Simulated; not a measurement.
## How NaI absorbs and reflects light

What colour and refractive index does NaI have at this level of theory?

Calculated with an electronic-structure code; DFT, PBE, plane-wave PAW, default files, scalar-relativistic, independent-particle optical response without local fields.

### Step 1. Set-up

The structure is cubic, space group Fm-3m (No. 225). Conventional cell: a = 6.473 Å, b = 6.473 Å, c = 6.473 Å, α = 90.00°, β = 90.00°, γ = 90.00°. I has 6 Na at 3.24 Å nearest. Nearest to Na lie 6 I at 3.24 Å. Farther neighbours, and contacts between anions beyond the nearest, are not listed.

### Step 2. Ground state and bands

First the ground state: is it a metal or has it a gap?

This step: DFT, PBE, plane-wave PAW, default files, scalar-relativistic, ground state.

File input.yaml:

```yaml
crystal:
  lattice:
    - [0.0, 3.2364, 3.2364]
    - [3.2364, 0.0, 3.2364]
    - [3.2364, 3.2364, 0.0]
  atoms:
    - { symbol: I, position: [0.5, 0.5, 0.5] }
    - { symbol: Na, position: [0.0, 0.0, 0.0] }
kpoints:
  mp_grid: { grid: [6, 6, 6] }
  band_path:
    path:
      - [[0.0, 0.0, 0.0], [0.5, 0.0, 0.5], [0.5, 0.25, 0.75], [0.375, 0.375, 0.75], [0.0, 0.0, 0.0], [0.5, 0.5, 0.5], [0.625, 0.25, 0.625], [0.5, 0.25, 0.75], [0.5, 0.5, 0.5], [0.375, 0.375, 0.75]]
      - [[0.625, 0.25, 0.625], [0.5, 0.0, 0.5]]
    npoints: 6
scf:
  occupations: { method: fermi_dirac, width: 0.05 }
  n_extra_bands: 6
hamiltonian:
  xc: pbe
  pseudopotentials: { kind: paw }
output:
  forces: true
  stress: true
  populations: true
  write_bands: true
  write_density: true
  write_potential: true
  elf: true
  volumetric_format: npy
```

The run is started by

```bash
dft run input.yaml --threads 4 --pin off --max-ram 8192MiB --backend cpu --events-out ev --progress --plain --runs-dir out
```

The log of the run:

```text
scf.n_extra_bands = 6 over 13 filled bands (N_el = 26.0): the run solves 19 bands
Engine: dft, aarch64-unknown-linux-gnu
Pseudopotentials: kind: paw
Pseudopotential: I, paw, valence charge 17, recommended cutoff 420 eV (normal), I.paw
Pseudopotential: Na, paw, valence charge 9, recommended cutoff 420 eV (normal), Na.paw
Functional definition: PBE
  parameter kappa = 0.804
  parameter beta = 0.066725
  exchange = pbe_x(kappa = kappa, mu = beta*pi^2/3)
  correlation = pbe_c(beta = beta)
Crystal: 2 atoms, lattice volume = 67.798 Å³
Basis set: ecut = 420 eV, 1363 PW (Γ), exchange–correlation on 64×64×64 points (8 copies of the dense FFT grid, shifted against one another)
Bands: 19, of which v1, the nominal top of the filled ones, is band 13 counted from 1 (12 counted from 0)
Symmetry: 48 space group operations
Space group: Fm-3m (ITA 225), of the structure as read, at distance tolerance 4.1e-5 Å
k-points: 16 of 216
Non-local potential: I, projectors of the file, l = 0: 2, l = 1: 2, l = 2: 2, l = 3: 2
Non-local potential: Na, projectors of the file, l = 0: 3, l = 1: 2, l = 2: 1
PAW form: soft (Blöchl's): semilocal exchange-correlation on the pseudo side does not see the compensation charge
PAW one-centre angular grid: I, 590 points (default); XC on 64 Gauss nodes
PAW one-centre angular grid: Na, 110 points (default); XC on 64 Gauss nodes
Initial density: superposition of atomic densities (neutral atoms: chi_scale 0, normalization atom), corrected by the library's trained network
Initial wavefunctions: pseudopotential atomic-orbital guess
Functional: x = pbe(κ = 0.804, μ = 0.219515), c = pbe(β = 0.066725)
SCF iter   1: F=—  HF=-9001.882578 eV  |F-HF|=—  |Δ(HF+E_count)|=         —  Δρ=5.51e-4  dr2=4.60e-4  ethr=1.77e-3  ⟨swp⟩=6.0  Hψ=1618  notcnv=0
preconditioner: auto → none  [insulator: Δε(μ)=3.642 eV  Ē_g=11.805 eV  σ=0.050 eV  W_gap=1.00  n_scr=14 (ndim 8)  ℏωp=12.8 eV  f_vac=0.068  D(μ)=0.00/eV (n_scr^D=0)  ε∞_Penn≈2.2]
SCF iter   2: F=—  HF=-9001.882911 eV  |F-HF|=—  |Δ(HF+E_count)|=   3.33e-4  Δρ=8.12e-4  dr2=1.08e-3  ethr=1.77e-6  ⟨swp⟩=2.7  Hψ=711  notcnv=0  defer=4
SCF iter   3: F=—  HF=-9001.882652 eV  |F-HF|=—  |Δ(HF+E_count)|=   2.59e-4  Δρ=4.89e-4  dr2=3.93e-4  ethr=1.77e-6  ⟨swp⟩=2.1  Hψ=343  notcnv=0  defer=4
SCF iter   4: F=—  HF=-9001.882555 eV  |F-HF|=—  |Δ(HF+E_count)|=   9.74e-5  Δρ=1.76e-4  dr2=4.84e-5  ethr=1.51e-6  ⟨swp⟩=2.0  Hψ=341  notcnv=0  defer=4
SCF iter   5: F=—  HF=-9001.882580 eV  |F-HF|=—  |Δ(HF+E_count)|=   2.56e-5  Δρ=3.95e-5  dr2=2.52e-6  ethr=1.86e-7  ⟨swp⟩=2.4  Hψ=446  notcnv=0  defer=4
SCF iter   6: F=—  HF=-9001.882580 eV  |F-HF|=—  |Δ(HF+E_count)|=   8.44e-7  Δρ=1.91e-5  dr2=5.63e-7  ethr=9.70e-9  ⟨swp⟩=2.6  Hψ=405  notcnv=0  defer=4
SCF iter   7: F=—  HF=-9001.882579 eV  |F-HF|=—  |Δ(HF+E_count)|=   1.42e-7  Δρ=1.12e-5  dr2=2.09e-7  ethr=2.16e-9  ⟨swp⟩=1.1  Hψ=282  notcnv=0  defer=4
SCF iter   8: F=-9001.882579 eV  HF=-9001.882579 eV  |F-HF|=4.24e-9  |Δ(HF+E_count)|=   6.72e-8  Δρ=2.08e-6  dr2=5.57e-9  ethr=3.85e-10  ⟨swp⟩=12.2  Hψ=1939  notcnv=0
SCF 1 converged in 8 iterations: F = -9001.882579 eV  dr2 = 5.57e-9
  greatest PAW one-centre occupation: 0.999 electrons in one spin orbital (limit 2), on the Na atom at site 1 (counted from 0), in its partial waves of l = 0
NSCF: frozen V_eff on 62 k-points
SCF converged after 8 iterations
Free energy (F): -9001.882579 eV
Harris-Foulkes:  -9001.882579 eV  (|F-HF|=4.24e-9)
Internal energy: -9001.882579 eV  (E = F + TS)
E sigma→0 (E₀):  -9001.882579 eV
Fermi energy:    4.908205 eV
--- Per-component energies (eV) ---
  E_band       = -614.424537
  E_kinetic    = 309.814421
  E_local      = -3350.236085  (includes V_loc(G=0)·N_el)
  E_nonlocal   = 24.969276
  E_hartree    = 1519.075292
  E_xc         = -167.305586
  E_vxc        = -179.044317  (∫ρ·V_xc dr)
  E_paw        = -5080.349738  (= ΣΔE_a)
  E_vpaw       = -458.074188  (= ΣTr[D̂ρ^β])
  E_aug_tail   = -0.000041  (compensation charges beyond the density's cutoff)
  E_ewald      = -2257.850118
  E_smearing   = -0.000000  (= −TS)
  E_closure    = -0.000000  (closes the sum)
  Σ components = -9001.882579   (vs F -9001.882579, Δ=0.00e0)
--- Forces (eV/Å), atoms counted from 1 ---
  atom   1  I      0.00000000    -0.00000000     0.00000000
  atom   2  Na    -0.00000000     0.00000000    -0.00000000
  max |Σ_I F_I| component: 5.80e-29 eV/Å
--- Stress (GPa, compression-positive) ---
        0.419557      -0.000000      -0.000000
       -0.000000       0.419557       0.000000
        0.000000      -0.000000       0.419557
  P = ⅓ Tr σ = 0.4196 GPa (4.196 kbar)
--- Band table (eV; the first three rows and the last of 16) ---
  k-point 0: bands = [... 9 lower, -7.9833, 3.0332, 3.0332, 3.0332, 6.6774, 10.9946, 10.9946, 10.9946, ... 2 higher]
  k-point 1: bands = [... 9 lower, -7.9097, 2.3013, 2.9583, 2.9583, 7.4882, 10.5010, 11.1837, 11.1837, ... 2 higher]
  k-point 2: bands = [... 9 lower, -7.7539, 1.2740, 2.8183, 2.8183, 8.1410, 10.7586, 10.7586, 11.0382, ... 2 higher]
  k-point 15: bands = [... 9 lower, -7.5877, 1.3665, 1.9305, 2.1475, 8.3968, 9.5482, 11.6150, 11.6744, ... 2 higher]
--- Löwdin populations: 2 sites ---
  site symbol       q [e]
     0      I     17.5937
     1     Na      8.3659
  spilling = 0.001554 (of n_electrons = 26.000000)
```

It took 1.1 s on 4 threads of Arm Neoverse V1, shared host; peak memory 0.33 GiB; 3.6 s of CPU time.

Numbers from this step:

- free energy: -9001.8826 eV
- Fermi energy: 4.908 eV
- gap by band count: 3.644 eV
- electrons: 26
- symmetry operations: 48
- pressure: 0.4196 GPa
- gap on the k-mesh: 3.644 eV
- volume: 67.80 Å³
- gap on the path: 3.644 eV
- least direct gap on the path: 3.644 eV

There is a gap, 3.64 eV on the path, so no carriers' term is needed. The cell is left with a pressure of 0.4 GPa, as it stands unrelaxed at this level.

The electronic bands at the labelled points (eV, zero at the Fermi level; v1 is the highest filled band, c1 the lowest empty one):

| point | v3 | v2 | v1 | c1 | c2 | c3 | c4 |
| --- | --- | --- | --- | --- | --- | --- | --- |
| Γ | -1.88 | -1.88 | -1.88 | 1.77 | 6.09 | 6.09 | 6.09 |
| halfway | -3.09 | -2.28 | -2.28 | 3.41 | 4.49 | 5.72 | 7.37 |
| X | -3.77 | -2.62 | -2.62 | 2.63 | 3.69 | 8.00 | 9.42 |
| halfway | -3.64 | -2.84 | -2.71 | 3.15 | 4.25 | 7.21 | 7.42 |
| W | -3.28 | -3.28 | -2.81 | 3.96 | 5.62 | 5.62 | 6.05 |
| halfway | -3.45 | -3.20 | -2.63 | 3.65 | 4.96 | 6.42 | 6.60 |
| K | -3.51 | -3.21 | -2.47 | 3.35 | 4.82 | 6.83 | 7.37 |
| halfway | -3.29 | -2.46 | -2.03 | 3.77 | 5.27 | 5.51 | 6.31 |
| Γ | -1.88 | -1.88 | -1.88 | 1.77 | 6.09 | 6.09 | 6.09 |
| halfway | -3.16 | -2.02 | -2.02 | 3.06 | 5.64 | 6.12 | 6.12 |
| L | -4.05 | -2.16 | -2.16 | 3.23 | 5.59 | 5.59 | 6.86 |
| halfway | -3.84 | -2.69 | -2.28 | 3.90 | 4.78 | 6.20 | 6.60 |
| U | -3.51 | -3.21 | -2.47 | 3.35 | 4.82 | 6.83 | 7.37 |
| halfway | -3.45 | -3.20 | -2.63 | 3.65 | 4.96 | 6.42 | 6.60 |
| W | -3.28 | -3.28 | -2.81 | 3.96 | 5.62 | 5.62 | 6.05 |
| halfway | -3.78 | -2.79 | -2.36 | 4.27 | 4.43 | 6.42 | 6.42 |
| L | -4.05 | -2.16 | -2.16 | 3.23 | 5.59 | 5.59 | 6.86 |
| halfway | -3.84 | -2.69 | -2.28 | 3.90 | 4.78 | 6.20 | 6.60 |
| K | -3.51 | -3.21 | -2.47 | 3.35 | 4.82 | 6.83 | 7.37 |
| jump to U | -3.51 | -3.21 | -2.47 | 3.35 | 4.82 | 6.83 | 7.37 |
| halfway | -3.71 | -2.82 | -2.58 | 2.87 | 4.00 | 7.61 | 8.36 |
| X | -3.77 | -2.62 | -2.62 | 2.63 | 3.69 | 8.00 | 9.42 |

The electronic bands as a text plot (rows in eV, shown from -4.1 to 7.4 only):

```
    7.2 | +  +          ++   ++ ++  ++    +   ++       + +   ++
    6.7 |  ++       +  ++++    +        ++ ++++++   + + + ++++
    6.2 |++++ ++     +++  ++++++++++++++    ++   ++++++    ++
    5.7 | +  +        +    ++++ ++ +++++++++      ++   ++++
    5.3 |  ++        ++   +  +++          +   +  + +   + +
    4.8 |           +  +++ ++              +++ ++   + +   ++++
    4.3 |    +             ++                       ++        +
    3.8 |     ++++++ +++  +  ++            +++   +++  +   +++  ++
    3.3 |    +++    +   ++             ++++   +++      +++   ++
    2.9 |  ++   + ++           +      +                        ++
    2.4 |        +                  ++
    1.9 |++                     ++++
    1.4 |
    1.0 |
    0.5 |
    0.0 |
   -0.5 |
   -0.9 |
   -1.4 |
   -1.9 |****                ************
   -2.4 |  *******      **********  **   ********   *************
   -2.9 |    *    ******   **  *            **   *****     ** ***
   -3.3 |     **    ***********       *       ******         *
   -3.8 |       ****                   *******      ********* ***
         Γ       X    W  K        Γ      L     U  W     L   K|U X
```

Electrostatic potential energy in the ac plane of the conventional cell at fractional y = 0.000, with atoms of I and Na within 0.2 Å of it. With pseudopotentials it is smooth inside the atoms' cores, unlike the true potential.

Ten even steps from '_' (-42 eV) to '@' (8 eV), each cell a mean:
```
__::##@@@@@@****@@@@##++%%@@@@%%++__
==##%%@@@@@@##++****++**@@@@@@@@%%++
%%%%@@@@@@@@@@##****##%%@@@@@@@@@@%%
@@@@@@@@@@@@@@@@@@%%@@@@@@@@@@@@@@@@
@@@@@@@@@@@@@@@@@@@@@@@@@@@@@@@@@@@@
%%%%@@@@@@@@@@@@@@@@@@@@@@@@@@@@@@%%
++**##@@@@@@@@%%####%%@@@@@@@@%%**++
%%****%%@@@@%%##::..++%%@@@@@@##++##
@@%%++%%@@@@%%==____..##@@@@%%****@@
@@##++%%@@@@%%++____::##@@@@@@****@@
**++**@@@@@@@@%%++==##%%@@@@@@##++**
**##%%@@@@@@@@@@%%%%%%@@@@@@@@@@##**
%%@@@@@@@@@@@@@@@@@@@@@@@@@@@@@@@@@@
@@@@@@@@@@@@@@@@@@@@@@@@@@@@@@@@@@@@
@@@@@@@@@@@@@@@@%%%%%%@@@@@@@@@@@@@@
##%%@@@@@@@@%%**++++**##@@@@@@@@%%##
..++%%@@@@@@##++##%%****%%@@@@%%##::
__..##@@@@%%****@@@@%%++%%@@@@%%==__
```

ELF in the ac plane of the conventional cell at fractional y = 0.000, with atoms of I and Na within 0.2 Å of it. It is the smooth field of the valence electrons, not physical close to the nuclei.

Ten even steps from '0' (0.02) to '9' (0.77), each cell a mean:
```
573069863348982166
640059986678971036
100027998899840001
221003799998510012
886300256654101478
999730000000015899
789961003320048988
468982047662059974
447982165463069863
348982166573069863
678971036640059986
899840001100027998
998510012221003799
654101478886300256
000015899999730000
320048988789961003
662059974468982047
463069863447982165
```

(Continued in part 2 of 2.)

[Long decimals in the printed logs are rounded to 6 places.]

[Logs are printed without paths, hosts, clocks, repeated set-up lines and the standing remarks that a program may print on its own settings, such as how far it seeks lower states.]

[Hosts, paths, dates, database ids (printed as entryN), source tags and the programs' standing remarks are cut or masked in the printed files.]

[Where the starting crystal was built by hand or by swapping elements, it need not be the compound's stable phase.]

[The count of steps not shown may lack steps that the program refused or didn't finish.]
